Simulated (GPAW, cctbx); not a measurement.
# CdAu: deformation density and structure factors from DFT

Aim: compute the bonding part of the density of CdAu, find which reflections carry it, and see how it biases an ordinary refinement.

The structure was built from the caesium chloride structure type, with a starting volume within about 10 % of a database entry's, and then relaxed; it need not be the stable form. All numbers below are calculated.

## 1. Relax the structure

The density hangs on the geometry, so cell and atoms are relaxed first, with the symmetry held. The cutoff is set higher than for the density because stress converges slowly with plane waves.

Settings: GPAW 26.7.0, PBE, 570 eV, 6×6×6 k-points, Fermi–Dirac width 0.1 eV, BFGS to 0.03 eV/Å.

```text
cell
1.0
     3.386966398    0.000000000    0.000000000
     0.000000000    3.386966398    0.000000000
     0.000000000    0.000000000    3.386966398
Cd Au
1 1
Direct
0.000000000 0.000000000 0.000000000
0.500000000 0.500000000 0.500000000
```

```console
$ OMP_NUM_THREADS=1 mpirun -n 4 gpaw python run.py > gpaw.log
```

```text
BFGS:    0       -4.460770        0.012143
cell  3.3870 3.3870 3.3870  90.00 90.00 90.00
volume 38.854 A^3, largest force 0.000 eV/A, largest stress 0.10 GPa
```

The starting cell already met the threshold. After 0 steps the volume has changed by 0.0 % and the energy by 0.000 eV; the largest stress left is 0.10 GPa. It took 4.2 s on 4 cores of Arm Neoverse V2 (shared host), peak memory 0.64 GiB.

Relaxed structure: Pm-3m (no. 221), a = 3.3870 Å, b = 3.3870 Å, c = 3.3870 Å, α = 90.00°, β = 90.00°, γ = 90.00°.

| atom | mult. | x | y | z |
| --- | --- | --- | --- | --- |
| Au1 | 1 | 1/2 | 1/2 | 1/2 |
| Cd1 | 1 | 0 | 0 | 0 |

## 2. The all-electron density

X-rays see the whole electron density, so the PAW density is rebuilt with its core regions. Subtracting spherical free atoms from the same code cancels the cores and leaves the deformation density Δρ, the part due to bonding.

Settings: PBE, 450 eV, 7×7×7 k-points, Fermi–Dirac width 0.1 eV; primitive cell of 2 atoms.

```console
$ OMP_NUM_THREADS=1 mpirun -n 4 gpaw python run.py > gpaw.log
```

```text
|iter:   1|       0s |   -4.791369 | -0.39 |       |
|iter:   2|       0s |   -4.718069 | -2.33 | -1.21 |
|iter:   3|       0s |   -4.446081 | -1.75 | -1.25 |
...
|iter:   6|       1s |   -4.438357c| -5.17 | -3.06 |
|iter:   7|       1s |   -4.438354c| -6.08 | -3.33 |
|iter:   8|       1s |   -4.438354c| -7.62c| -4.43c|
```

```text
grid (36, 36, 36)  electrons 127.000  moved by bonding 0.476 e
deformation density beyond 0.5 A of the nuclei: max 0.033, min -0.136 e/A^3
atom        x       y       z   Voronoi charge  moment
Au1    0.5000  0.5000  0.5000     -0.086       0.00
Cd2    0.0000  0.0000  0.0000      0.086       0.00
mean inner potential of superposed free atoms 24.072 V
total magnetic moment 0.000 muB
```

Deformation density in a plane through the shortest contact of the Au atom at the origin, in 0.01 e/Å³ (clipped at ±99); x from -1.6 to 4.5 Å, y from 2.4 down to -2.4 Å:

```text
 -2  -5   2   2  -4  -2   .   5  -6  -1   2   0  -9   .   .  -7
 -3   0   2   2  -1  -5  -6  -6  -4   0   2   2  -2  -7  -5  -1
  2   2   3   3   2   1  -1  -1  -1   1   2   2   3   2   1   2
  3   3   2   2   2   3   2   2   1   0  -1  -1   1   2   2   3
  2   2   0  -3  -6  -4   1   2   1  -2  -6  -6  -6  -2   1   2
  1   2  -4  -3   . -11  -3   2   1  -5   1   .   1  -6   0   2
  1   2  -8   .   .   .  -5   3   1  -6   .   .   .  -6   0   3
  1   2  -4 -12   .  -5  -3   2   1  -5  -1   .   2  -6   0   2
  2   2   1  -4  -6  -2   1   2   2  -1  -5  -6  -6  -3   1   2
  1   2   2   2   2   2   3   3   2   2   1   0  -1   0   1   2
 -1  -1   0   1   2   3   3   2   1   2   3   2   2   1   0  -1
 -5  -6  -6  -4   0   2   2  -1  -4  -8  -3   2   2   0  -3  -6
 -4   .   .  -4  -2   2   1  -6   2   . -11  -1   2   0  -6   4
```

Atoms in or within 0.15 Å of the plane: Au (0.0, 0.0), Cd (2.9, 0.0) Å. Dots mark points within about 0.45 Å of a nucleus; large values next to them are atomic features.

Au gains most (-0.09 e) and Cd loses most (+0.09 e), as electronegativity suggests. Along the shortest contact from the Au atom at the map's origin, Au–Cd at 2.93 Å, Δρ is +0.02 e/Å³ at the midpoint and highest, +0.03, 1.31 Å from Au (points within 0.5 Å of a nucleus left out): little piles up between the atoms, as is usual in a metallic crystal, which this run finds. At the midpoints of other shortest contacts it is +0.03 (Au–Au, 3.39 Å) and +0.01 (Cd–Cd, 3.39 Å) e/Å³. Point values carry grid noise of about 0.01 e/Å³. The run needed 8 iterations, 4.7 s.

## 3. Structure factors

The Fourier components of Δρ, added to those of the free atoms, give the static X-ray structure factors; the Mott–Bethe relation turns them into the Fourier components V of the potential that fast electrons feel.

```text
static structure factors of the conventional cell: F in electrons, V (Mott-Bethe) in volts
   h  k  l      d  |F| table  |F| free   |F| DFT   change   |V| free  |V| DFT  change %
   0  1  0  3.3870    29.506    29.443    29.453    0.010     2.107    2.094     -0.6
   0  1  1  2.3950   104.949   104.861   104.621   -0.240    14.980   15.143      1.1
   1  1  1  1.9555    27.098    27.104    26.983   -0.122     1.757    1.812      3.1
   0  2  0  1.6935    93.270    93.153    93.127   -0.026    11.451   11.460      0.1
   0  2  1  1.5147    25.546    25.515    25.454   -0.061     1.485    1.501      1.1
   1  2  1  1.3827    85.267    85.193    85.272    0.079     9.429    9.412     -0.2
   0  2  2  1.1975    79.259    79.255    79.337    0.082     8.077    8.063     -0.2
   1  2  2  1.1290    23.258    23.236    23.233   -0.003     1.167    1.168      0.0
   0  3  0  1.1290    23.258    23.236    23.251    0.015     1.167    1.165     -0.2
   0  3  1  1.0711    74.543    74.591    74.654    0.063     7.092    7.084     -0.1
   1  3  1  1.0212    22.325    22.303    22.320    0.017     1.070    1.068     -0.2
   2  2  2  0.9777    70.730    70.795    70.810    0.016     6.338    6.337     -0.0
   0  3  2  0.9394    21.478    21.447    21.465    0.018     0.994    0.993     -0.2
   1  3  2  0.9052    67.568    67.618    67.630    0.011     5.740    5.739     -0.0
```

The largest X-ray change is -0.24 e on 011, 0.2 % of |F|. For electrons V goes as (Z − F)/g², so a change of F counts against Z − F, which is small at low angle and wherever the atoms' terms cancel: |V| of 111 moves by +3.1 % (1.76 to 1.81 V) against -0.5 % in |F|. The last three rows change by 0.02 e or less, against 0.24 e at the top: the effect is concentrated at low angle. The tabulated Hartree–Fock atoms differ from the free DFT atoms by up to 0.12 e, so the choice of reference atom matters too.

## 4. Which functional?

The same geometry is run with other functionals, to see whether the bonding signal is larger than the spread between approximations. Free atoms are LDA for LDA and PBE otherwise; meta-GGAs and hybrids keep PBE cores. Any other changed setting is in the row's label.

| run | ΔF 011 (e) | ΔF 111 (e) | ΔF 022 (e) | q(Au) (e) | moved (e) | time |
| --- | --- | --- | --- | --- | --- | --- |
| PBE | -0.240 | -0.122 | +0.082 | -0.086 | 0.476 | 4.7 s |
| LDA | -0.245 | -0.119 | +0.079 | -0.084 | 0.469 | 4.5 s |
| revPBE | -0.231 | -0.124 | +0.081 | -0.091 | 0.476 | 4.9 s |
| r2SCAN | -0.196 | -0.130 | +0.088 | -0.118 | 0.466 | 9.4 s |
| PBE 300 eV | -0.245 | -0.119 | +0.096 | -0.087 | 0.492 | 4 s |
| PBE 650 eV | -0.240 | -0.122 | +0.081 | -0.086 | 0.474 | 4.9 s |
| PBE 3×3×3 | -0.253 | -0.122 | +0.086 | -0.074 | 0.497 | 3.8 s |
| PBE 1×1×1 (unsound) | -0.131 | -0.138 | +0.126 | -0.190 | 0.499 | 3.6 s |

At the base's settings ΔF(011) spans -0.245 to -0.196 e, a spread of 20 % of the PBE value; over the three listed reflections the spread is at most 20 %, so sign and size hold across the functionals. The run marked unsound (k-mesh far too coarse) misses ΔF(011) by 0.109 e. Times are from shared hosts.

## 5. Refining ordinary atoms against data with bonding

Routine crystallography fits spherical atoms. To see the bias, intensities are simulated from tabulated atoms plus the DFT change ΔF, so that bonding alone can misfit (1308 reflections of the full sphere, merged to the counts below, to 0.5 Å, 0.5 % proportional noise plus counting noise, assumed isotropic U as listed, Δρ smeared by the mean U) and refined with cctbx over different ranges.

```csv
range,data,R1,GooF,U Au1 (true 0.0021),U Cd1 (true 0.0026),largest shift (Å),"Δρ max, min (e/Å³)"
all data,53,0.0010,0.81,0.0021,0.0026,0.0000,"0.14, -0.12"
"low resolution, d > 0.84",15,0.0010,0.80,0.0021,0.0026,0.0000,"0.08, -0.08"
"high order, d < 0.75",32,0.0011,0.86,0.0021,0.0026,0.0000,"0.09, -0.13"
"occupancies free, d > 0.7",23,0.0008,0.71,0.0021,0.0026,0.0000,"0.10, -0.07"
```

With all data GooF is 0.81, so at this noise the bonding hardly shows; the top residual peak, near noise level, lies 1.36 Å from Cd and 2.02 Å from Cd. No U is off by more than 3 s.u. at low resolution. Symmetry fixes every coordinate, so the shifts are zero by construction. With Au1 held at 1 and the scale free, the other occupancies refine to Cd1 1.001(0.001), within three s.u. of full.

## 6. Answer

Bonding moves 0.48 e in the primitive cell of CdAu and changes the structure factors of the conventional cell in the table above by at most 0.24 e (011, 0.2 %), and among reflections above 2 % of the strongest by up to 0.5 % (111). The shortest bond, Au–Cd, has Δρ = +0.02 e/Å³ at its midpoint, with no localised bond charge. At the base's settings ΔF(011) spans -0.245 to -0.196 e, a spread of 20 % of the PBE value; over the three listed reflections the spread is at most 20 %, so sign and size hold across the functionals. With all data GooF is 0.81, so at this noise the bonding hardly shows. Limits: static density, frozen cores, no spin–orbit coupling.

[Outputs are excerpts: Python notices, other lines and further rows are left out; steps that failed or that the build refused (PBEsol, TPSS) are not shown.]

[Logs are printed without paths, hosts, clocks, repeated set-up lines and the standing remarks that a program may print on its own settings, such as how far it seeks lower states.]
